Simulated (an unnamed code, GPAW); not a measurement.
## Optical response of CaH2S2 (model structure)

Wanted: where CaH2S2 (model structure) starts to absorb, how strongly, and its refractive index. The structure is a model built here, which may or may not match a known phase. It was built so: All O replaced by S in the P-3m1 structure of CaH2O2. The cell is first relaxed with the unnamed code.

Calculated with GPAW 26.7.0; DFT, PBE, plane-wave PAW (GPAW data sets), scalar-relativistic, RPA, optical limit.

**1. Starting point**

It takes space group P-3m1 (No. 164, trigonal). Conventional cell: a = 4.270 Å, b = 4.270 Å, c = 5.843 Å, α = 90.00°, β = 90.00°, γ = 120.00°. Nearest to Ca lie 6 S at 2.82 Å. Nearest to S lie 1 H at 1.14 Å and 3 Ca at 2.82 Å. Nearest to H lie 1 S at 1.14 Å. All O replaced by S in the P-3m1 structure of CaH2O2. Farther neighbours and most contacts between anions are not listed.

**2. Relaxation**

The structure was built or cut out here, so it is relaxed before any spectrum is computed.

This step: DFT, PBE, plane-wave PAW, default files, scalar-relativistic, relaxation (unnamed code).

input.yaml reads:

```yaml
crystal:
  lattice:
    - [4.2699399985, 0.0, 0.0]
    - [-2.1349699992, 3.6978765113, 0.0]
    - [0.0, 0.0, 5.8427627]
  atoms:
    - { symbol: Ca, position: [0.0, 0.0, 0.0] }
    - { symbol: S, position: [0.6666666667, 0.3333333333, 0.2341] }
    - { symbol: S, position: [0.3333333333, 0.6666666667, 0.7659] }
    - { symbol: H, position: [0.6666666667, 0.3333333333, 0.4285] }
    - { symbol: H, position: [0.3333333333, 0.6666666667, 0.5715] }
kpoints:
  mp_grid: { grid: [6, 6, 4] }
scf:
  occupations: { method: fermi_dirac, width: 0.05 }
hamiltonian:
  xc: pbe
output:
  forces: true
  stress: true
relax:
  f_tol: 0.02
  max_steps: 50
  cell: {}
```

Launch:

```
> dft run input.yaml --threads 1 --pin off --max-ram 4096MiB --backend cpu --events-out ev --progress --plain --runs-dir out
```

Numbers of over 12 decimals in the logs are rounded to 6 here.

Log:

```text
Engine: dft, aarch64-unknown-linux-gnu
Pseudopotentials: kind: paw
Pseudopotential: Ca, paw, valence charge 10, recommended cutoff 420 eV (normal), Ca.paw
Pseudopotential: S, paw, valence charge 6, recommended cutoff 420 eV (normal), S.paw
Pseudopotential: H, paw, valence charge 1, recommended cutoff 420 eV (normal), H.paw
Functional definition: PBE
  parameter kappa = 0.804
  parameter beta = 0.066725
  exchange = pbe_x(kappa = kappa, mu = beta*pi^2/3)
  correlation = pbe_c(beta = beta)
Crystal: 5 atoms, lattice volume = 92.256 Å³
Basis set: ecut = 420 eV, 1789 PW (Γ), exchange–correlation on 60×60×80 points (8 copies of the dense FFT grid, shifted against one another)
Bands: 17, of which v1, the nominal top of the filled ones, is band 12 counted from 1 (11 counted from 0)
Symmetry: 12 space group operations
Space group: P-3m1 (ITA 164), of the structure as read, at distance tolerance 4.5e-5 Å
k-points: 24 of 144
Non-local potential: Ca, projectors of the file, l = 0: 3, l = 1: 2, l = 2: 2
Non-local potential: S, projectors of the file, l = 0: 2, l = 1: 2, l = 2: 2
Non-local potential: H, projectors of the file, l = 0: 2, l = 1: 1
PAW form: soft (Blöchl's): semilocal exchange-correlation on the pseudo side does not see the compensation charge
PAW one-centre angular grid: Ca, 110 points (default); XC on 64 Gauss nodes
PAW one-centre angular grid: S, 110 points (default); XC on 64 Gauss nodes
PAW one-centre angular grid: H, 110 points (default); XC on 64 Gauss nodes
Initial density: superposition of atomic densities (neutral atoms: chi_scale 0, normalization atom), corrected by the library's trained network
Initial wavefunctions: pseudopotential atomic-orbital guess
Functional: x = pbe(κ = 0.804, μ = 0.219515), c = pbe(β = 0.066725)
SCF iter   1: F=—  HF=-3655.553304 eV  |F-HF|=—  |Δ(HF+E_count)|=         —  Δρ=1.45e-3  dr2=1.83e-3  ethr=1.77e-3  ⟨swp⟩=8.5  Hψ=2968  notcnv=0
preconditioner: auto → Resta (q_TF=auto, 2.180 Å⁻¹)  ε∞=3.2  [insulator: Δε(μ)=3.505 eV  Ē_g=10.398 eV  σ=0.050 eV  W_gap=1.00  n_scr=22 (ndim 8)  ℏωp=15.5 eV  f_vac=0.040  D(μ)=0.00/eV (n_scr^D=0)  ε∞_Penn≈3.2]
SCF iter   2: F=—  HF=-3655.549753 eV  |F-HF|=—  |Δ(HF+E_count)|=   3.55e-3  Δρ=8.91e-4  dr2=3.90e-4  ethr=7.64e-6  ⟨swp⟩=2.3  Hψ=797  notcnv=0
SCF iter   3: F=—  HF=-3655.549772 eV  |F-HF|=—  |Δ(HF+E_count)|=   1.98e-5  Δρ=3.15e-4  dr2=6.62e-5  ethr=1.63e-6  ⟨swp⟩=2.1  Hψ=556  notcnv=0  defer=3
SCF iter   4: F=—  HF=-3655.549686 eV  |F-HF|=—  |Δ(HF+E_count)|=   8.68e-5  Δρ=6.85e-5  dr2=7.50e-6  ethr=2.76e-7  ⟨swp⟩=2.0  Hψ=527  notcnv=0  defer=1
SCF iter   5: F=—  HF=-3655.549691 eV  |F-HF|=—  |Δ(HF+E_count)|=   5.09e-6  Δρ=2.01e-5  dr2=6.37e-7  ethr=3.13e-8  ⟨swp⟩=2.0  Hψ=528  notcnv=0  defer=1
SCF iter   6: F=-3655.549691 eV  HF=-3655.549691 eV  |F-HF|=9.48e-9  |Δ(HF+E_count)|=   4.65e-7  Δρ=2.61e-6  dr2=4.39e-9  ethr=4.17e-10  ⟨swp⟩=5.0  Hψ=1479  notcnv=0
SCF 1 converged in 6 iterations: F = -3655.549691 eV  dr2 = 4.39e-9
  greatest PAW one-centre occupation: 0.995 electrons in one spin orbital (limit 2), on the Ca atom at site 0 (counted from 0), in its partial waves of l = 0
relax step   1: F+E_penalty+E_count = -3655.54969116 eV  Δ(F+E_penalty+E_count) = +0.000e0 eV  max|allowed force component| = 9.573e0 eV/Å  Δτ_max = 0.0000 Å  P = +14.390 GPa  Ω = 92.256 Å³  (6 SCF iters, dr2 threshold 1.00e-7 eV, accepted)
Crystal: 5 atoms, lattice volume = 102.947 Å³
Basis set: ecut = 420 eV, 2043 PW (Γ), exchange–correlation on 60×60×80 points (8 copies of the dense FFT grid, shifted against one another)
Initial density: handed on by an earlier stage of this run
Initial wavefunctions: those handed on with the density
iter 1 solved again at ethr=9.49e-4 eV; its pass at ethr=3.10e-3 eV (dr2=2.28e-1 eV) is discarded
SCF iter   1: F=—  HF=-3657.008396 eV  |F-HF|=—  |Δ(HF+E_count)|=         —  Δρ=2.04e-2  dr2=2.34e-1  ethr=9.49e-4  ⟨swp⟩=1.0  Hψ=2959  notcnv=0
preconditioner: auto → Resta (q_TF=auto, 2.140 Å⁻¹)  ε∞=3.2  [insulator: Δε(μ)=3.755 eV  Ē_g=9.957 eV  σ=0.050 eV  W_gap=1.00  n_scr=22 (ndim 8)  ℏωp=14.6 eV  f_vac=0.133  D(μ)=0.00/eV (n_scr^D=0)  ε∞_Penn≈3.2]
SCF iter   2: F=—  HF=-3656.962980 eV  |F-HF|=—  |Δ(HF+E_count)|=   4.54e-2  Δρ=9.34e-3  dr2=5.07e-2  ethr=9.49e-4  ⟨swp⟩=2.0  Hψ=671  notcnv=0
SCF iter   3: F=—  HF=-3656.956239 eV  |F-HF|=—  |Δ(HF+E_count)|=   6.74e-3  Δρ=1.65e-3  dr2=2.71e-3  ethr=2.11e-4  ⟨swp⟩=3.0  Hψ=721  notcnv=0
SCF iter   4: F=—  HF=-3656.957166 eV  |F-HF|=—  |Δ(HF+E_count)|=   9.27e-4  Δρ=3.26e-4  dr2=2.06e-4  ethr=1.13e-5  ⟨swp⟩=2.4  Hψ=614  notcnv=0
SCF iter   5: F=—  HF=-3656.957261 eV  |F-HF|=—  |Δ(HF+E_count)|=   9.54e-5  Δρ=8.50e-5  dr2=9.34e-6  ethr=8.60e-7  ⟨swp⟩=2.0  Hψ=600  notcnv=0
SCF iter   6: F=—  HF=-3656.957279 eV  |F-HF|=—  |Δ(HF+E_count)|=   1.79e-5  Δρ=2.13e-5  dr2=6.67e-7  ethr=3.89e-8  ⟨swp⟩=2.3  Hψ=592  notcnv=0
SCF iter   7: F=-3656.957283 eV  HF=-3656.957282 eV  |F-HF|=2.95e-7  |Δ(HF+E_count)|=   3.34e-6  Δρ=5.33e-6  dr2=4.88e-8  ethr=2.08e-9  ⟨swp⟩=4.9  Hψ=1373  notcnv=0
SCF 2 converged in 7 iterations: F = -3656.957283 eV  dr2 = 4.88e-8
relax step   2: F+E_penalty+E_count = -3656.95728264 eV  Δ(F+E_penalty+E_count) = -1.408e0 eV  max|allowed force component| = 3.472e0 eV/Å  Δτ_max = 0.1398 Å  P = +4.821 GPa  Ω = 102.947 Å³  energy of the carried Pulay correction = -4.310e-3 eV  (7 SCF iters, dr2 threshold 5.00e-7 eV, accepted)
Crystal: 5 atoms, lattice volume = 104.540 Å³
Basis set: ecut = 420 eV, 2079 PW (Γ), exchange–correlation on 60×60×80 points (8 copies of the dense FFT grid, shifted against one another)
iter 1 solved again at ethr=1.46e-3 eV; its pass at ethr=3.10e-3 eV (dr2=3.51e-1 eV) is discarded
SCF iter   1: F=—  HF=-3657.241134 eV  |F-HF|=—  |Δ(HF+E_count)|=         —  Δρ=2.44e-2  dr2=3.58e-1  ethr=1.46e-3  ⟨swp⟩=1.0  Hψ=3035  notcnv=0
preconditioner: auto → Resta (q_TF=auto, 2.135 Å⁻¹)  ε∞=3.3  [insulator: Δε(μ)=3.503 eV  Ē_g=9.584 eV  σ=0.050 eV  W_gap=1.00  n_scr=22 (ndim 8)  ℏωp=14.5 eV  f_vac=0.051  D(μ)=0.00/eV (n_scr^D=0)  ε∞_Penn≈3.3]
SCF iter   2: F=—  HF=-3657.174613 eV  |F-HF|=—  |Δ(HF+E_count)|=   6.65e-2  Δρ=1.13e-2  dr2=7.08e-2  ethr=1.46e-3  ⟨swp⟩=2.3  Hψ=615  notcnv=0
SCF iter   3: F=—  HF=-3657.162865 eV  |F-HF|=—  |Δ(HF+E_count)|=   1.17e-2  Δρ=1.33e-3  dr2=1.54e-3  ethr=2.95e-4  ⟨swp⟩=2.1  Hψ=720  notcnv=0
SCF iter   4: F=—  HF=-3657.163383 eV  |F-HF|=—  |Δ(HF+E_count)|=   5.18e-4  Δρ=3.58e-4  dr2=1.82e-4  ethr=6.43e-6  ⟨swp⟩=2.8  Hψ=632  notcnv=0
SCF iter   5: F=—  HF=-3657.163534 eV  |F-HF|=—  |Δ(HF+E_count)|=   1.51e-4  Δρ=5.80e-5  dr2=6.20e-6  ethr=7.58e-7  ⟨swp⟩=2.2  Hψ=570  notcnv=0
SCF iter   6: F=—  HF=-3657.163548 eV  |F-HF|=—  |Δ(HF+E_count)|=   1.40e-5  Δρ=1.84e-5  dr2=5.24e-7  ethr=2.08e-9  ⟨swp⟩=5.0  Hψ=1454  notcnv=0
SCF iter   7: F=-3657.163550 eV  HF=-3657.163550 eV  |F-HF|=8.42e-8  |Δ(HF+E_count)|=   1.74e-6  Δρ=5.77e-6  dr2=6.78e-8  ethr=2.08e-9  ⟨swp⟩=4.4  Hψ=1240  notcnv=0
SCF 3 converged in 7 iterations: F = -3657.163550 eV  dr2 = 6.78e-8
relax step   3: F+E_penalty+E_count = -3657.16354975 eV  Δ(F+E_penalty+E_count) = -2.063e-1 eV  max|allowed force component| = 1.479e0 eV/Å  Δτ_max = 0.1946 Å  P = -0.852 GPa  Ω = 104.540 Å³  energy of the carried Pulay correction = -4.913e-3 eV  (7 SCF iters, dr2 threshold 5.00e-7 eV, accepted)
[...]
relax step   4: F+E_penalty+E_count = -3657.29480585 eV  Δ(F+E_penalty+E_count) = -1.313e-1 eV  max|allowed force component| = 2.978e-1 eV/Å  Δτ_max = 0.1706 Å  P = -0.300 GPa  Ω = 108.110 Å³  energy of the carried Pulay correction = -6.229e-3 eV  (6 SCF iters, dr2 threshold 5.00e-7 eV, accepted)
[...]
relax step   5: F+E_penalty+E_count = -3657.30172879 eV  Δ(F+E_penalty+E_count) = -6.923e-3 eV  max|allowed force component| = 8.295e-2 eV/Å  Δτ_max = 0.0064 Å  P = -0.142 GPa  Ω = 106.723 Å³  energy of the carried Pulay correction = -5.723e-3 eV  (5 SCF iters, dr2 threshold 5.00e-7 eV, accepted)
[...]
relax step   6: F+E_penalty+E_count = -3657.30394442 eV  Δ(F+E_penalty+E_count) = -2.216e-3 eV  max|allowed force component| = 4.460e-3 eV/Å  Δτ_max = 0.0198 Å  P = -0.012 GPa  Ω = 105.132 Å³  energy of the carried Pulay correction = -5.134e-3 eV  (5 SCF iters, dr2 threshold 4.30e-7 eV, accepted)
[...]
relax step   7: F+E_penalty+E_count = -3657.30413396 eV  Δ(F+E_penalty+E_count) = -1.895e-4 eV  max|allowed force component| = 1.922e-3 eV/Å  Δτ_max = 0.0063 Å  P = +0.001 GPa  Ω = 104.839 Å³  energy of the carried Pulay correction = -5.025e-3 eV  (6 SCF iters, dr2 threshold 7.27e-9 eV, accepted)
[...]
relax step   8: F+E_penalty+E_count = -3657.30437720 eV  Δ(F+E_penalty+E_count) = -2.432e-4 eV  max|allowed force component| = 7.658e-3 eV/Å  Δτ_max = 0.0107 Å  P = +0.014 GPa  Ω = 104.404 Å³  energy of the carried Pulay correction = -4.862e-3 eV  (8 SCF iters, accepted)
Basis set: ecut = 420 eV, 2103 PW (Γ), exchange–correlation on 60×60×90 points (8 copies of the dense FFT grid, shifted against one another)
Initial wavefunctions: pseudopotential atomic-orbital guess (no wavefunctions were taken with the density)
iter 1 solved again at ethr=7.81e-7 eV; its pass at ethr=3.10e-3 eV (dr2=1.87e-4 eV) is discarded
SCF iter   1: F=—  HF=-3657.307061 eV  |F-HF|=—  |Δ(HF+E_count)|=         —  Δρ=3.05e-4  dr2=7.41e-6  ethr=7.81e-7  ⟨swp⟩=3.1  Hψ=3984  notcnv=0
preconditioner: auto → Resta (q_TF=auto, 2.135 Å⁻¹)  ε∞=3.3  [insulator: Δε(μ)=3.641 eV  Ē_g=9.672 eV  σ=0.050 eV  W_gap=1.00  n_scr=22 (ndim 8)  ℏωp=14.5 eV  f_vac=0.064  D(μ)=0.00/eV (n_scr^D=0)  ε∞_Penn≈3.3]
SCF iter   2: F=—  HF=-3657.308342 eV  |F-HF|=—  |Δ(HF+E_count)|=   1.28e-3  Δρ=1.56e-4  dr2=1.85e-6  ethr=3.09e-8  ⟨swp⟩=2.0  Hψ=571  notcnv=0
SCF iter   3: F=—  HF=-3657.308836 eV  |F-HF|=—  |Δ(HF+E_count)|=   4.93e-4  Δρ=6.33e-6  dr2=2.04e-8  ethr=7.71e-9  ⟨swp⟩=2.0  Hψ=600  notcnv=0
SCF iter   4: F=—  HF=-3657.308836 eV  |F-HF|=—  |Δ(HF+E_count)|=   1.29e-7  Δρ=1.65e-6  dr2=1.71e-9  ethr=8.50e-11  ⟨swp⟩=2.0  Hψ=596  notcnv=0
SCF iter   5: F=—  HF=-3657.308836 eV  |F-HF|=—  |Δ(HF+E_count)|=   5.64e-9  Δρ=4.28e-7  dr2=2.72e-10  ethr=7.13e-12  ⟨swp⟩=2.0  Hψ=581  notcnv=0
SCF iter   6: F=-3657.308836 eV  HF=-3657.308836 eV  |F-HF|=1.59e-11  |Δ(HF+E_count)|=  3.31e-10  Δρ=1.05e-7  dr2=3.09e-11  ethr=1.00e-12  ⟨swp⟩=5.0  Hψ=1359  notcnv=0
SCF 9 converged in 6 iterations: F = -3657.308836 eV  dr2 = 3.09e-11
relax step   9: F+E_penalty+E_count = -3657.30883568 eV  Δ(F+E_penalty+E_count) = -4.458e-3 eV  max|allowed force component| = 5.058e-3 eV/Å  Δτ_max = 0.0000 Å  P = +0.025 GPa  Ω = 104.404 Å³  stress off target by 3.31e-2 GPa  SCF on the basis re-selected at this cell (its energy is not comparable with the rows above)  (6 SCF iters)
basis re-selected at this cell: Δ(F+E_penalty+E_count) = -4.458e-3 eV, ΔP = +0.011 GPa vs the last step (what re-selecting the basis moved, of the pressure what is left beyond the Pulay correction that the steps carried, after the strain that the cell walked since its last selection, with what the two solves' SCF thresholds leave and, on support functions, any second-order correction that the steps lacked; it is no measure of the basis error at this ecutwfc). The dense FFT grid was sized anew with the basis: this SCF ran on 30×30×45 points, the steps before it on 30×30×40, so part of this shift can come from that change (see relax.cell in the input reference). [rest of the remark cut]
SCF converged after 6 iterations
Free energy (F): -3657.308836 eV
Harris-Foulkes:  -3657.308836 eV  (|F-HF|=1.59e-11)
Internal energy: -3657.308836 eV  (E = F + TS)
E sigma→0 (E₀):  -3657.308836 eV
Fermi energy:    3.669640 eV
--- Per-component energies (eV) ---
  E_band       = -227.551589
  E_kinetic    = 518.433042
  E_local      = -1391.601720  (includes V_loc(G=0)·N_el)
  E_nonlocal   = 123.214639
  E_hartree    = 483.799796
  E_xc         = -349.738953
  E_vxc        = -369.462843  (∫ρ·V_xc dr)
  E_paw        = -2060.079939  (= ΣΔE_a)
  E_vpaw       = -75.732052  (= ΣTr[D̂ρ^β])
  E_aug_tail   = -0.002383  (compensation charges beyond the density's cutoff)
  E_ewald      = -981.333318
  E_smearing   = -0.000000  (= −TS)
  E_closure    = -0.000000  (closes the sum)
  Σ components = -3657.308836   (vs F -3657.308836, Δ=0.00e0)
--- Forces (eV/Å), atoms counted from 1 ---
  atom   1  Ca     0.00000000     0.00000000     0.00000000
  atom   2  S     -0.00000000    -0.00000000    -0.00505757
  atom   3  S      0.00000000     0.00000000     0.00505757
  atom   4  H     -0.00000000    -0.00000000     0.00297218
  atom   5  H      0.00000000     0.00000000    -0.00297218
  max |Σ_I F_I| component: 2.31e-18 eV/Å
--- Stress (GPa, compression-positive) ---
        0.033102      -0.000000       0.000000
       -0.000000       0.033102      -0.000000
        0.000000      -0.000000       0.010004
  P = ⅓ Tr σ = 0.0254 GPa (0.254 kbar)
--- Relaxed structure (8 steps of the walk, 8 accepted, 1 SCFs on fresh bases) ---
  F+E_penalty+E_count = -3657.30883568 eV   max|allowed force component| = 5.058e-3 eV/Å   (the final SCF, on the basis selected at the relaxed cell)
  cell:  # Å, volume = 104.4036 Å³
    - [4.402764, -2.9765465809551e-11, 0]
    - [-2.201382, 3.812906, 4.528861255640879e-17]
    - [0, 7.155745070703134e-17, 6.219194]
  atoms:
    - { symbol: Ca, position: [0, 0, -1.0985345787043833e-18] }
    - { symbol: S, position: [0.666667, 0.333333, 0.212599] }
    - { symbol: S, position: [0.333333, 0.666667, 0.787401] }
    - { symbol: H, position: [0.666667, 0.333333, 0.429970] }
    - { symbol: H, position: [0.333333, 0.666667, 0.570030] }
```

It took 17 s on 1 thread of Arm Neoverse V2, shared host; peak memory 0.35 GiB.

Step by step:

| step | energy less that of the first step (eV) | largest force component (eV/Å) | pressure (GPa) | volume (Å³) |
| --- | --- | --- | --- | --- |
| 1 | 0.0000 | 9.5729 | 14.39 | 92.26 |
| 2 | -1.4076 | 3.4718 | 4.82 | 102.95 |
| 3 | -1.6139 | 1.4788 | -0.85 | 104.54 |
| 4 | -1.7451 | 0.2978 | -0.30 | 108.11 |
| 5 | -1.7520 | 0.0830 | -0.14 | 106.72 |
| 6 | -1.7543 | 0.0045 | -0.01 | 105.13 |
| 7 | -1.7544 | 0.0019 | 0.00 | 104.84 |
| 8 | -1.7547 | 0.0077 | 0.01 | 104.40 |
| 9* | -1.7591 | 0.0051 | 0.03 | 104.40 |

Relaxation steps marked * repeat the geometry before them on a plane-wave basis chosen anew for their cell, so energy and pressure can jump there.

Forces are held to the 12 operations that the run works with; a distortion that breaks them can't arise in this run.

| conventional cell, symmetrised | before | after | change |
| --- | --- | --- | --- |
| a (Å) | 4.270 | 4.403 | +3.1 % |
| b (Å) | 4.270 | 4.403 | +3.1 % |
| c (Å) | 5.843 | 6.219 | +6.4 % |
| volume (Å³/atom) | 18.45 | 20.88 | +13.2 % |

The atoms that moved most (Å, as changes of fractional coordinates times the final cell):

```csv
atom,dx,dy,dz,length
S2,0.000,0.000,-0.134,0.134
S3,0.000,0.000,0.134,0.134
H5,0.000,0.000,-0.009,0.009
H4,0.000,0.000,0.009,0.009
```

Final coordinates:

```xyz
5
Lattice="4.4028 0.0000 0.0000 -2.2014 3.8129 0.0000 0.0000 0.0000 6.2192" Properties=species:S:1:pos:R:3 pbc="T T T"
Ca    0.0000    0.0000    0.0000
S     2.2014    1.2710    1.3222
S     0.0000    2.5419    4.8970
H     2.2014    1.2710    2.6741
H     0.0000    2.5419    3.5451
```

The relaxation ends with a largest force component of 0.0051 eV/Å and a pressure of 0.03 GPa.

[end of part 1 of 3]

[Machine, clock and banner lines and Python warnings are left out of the logs.]

[Logs are printed without paths, hosts, clocks, repeated set-up lines and the standing remarks that a program may print on its own settings, such as how far it seeks lower states.]

[Hosts, paths, dates, database ids (printed as entryN), source tags and the programs' standing remarks are cut or masked in the printed files.]
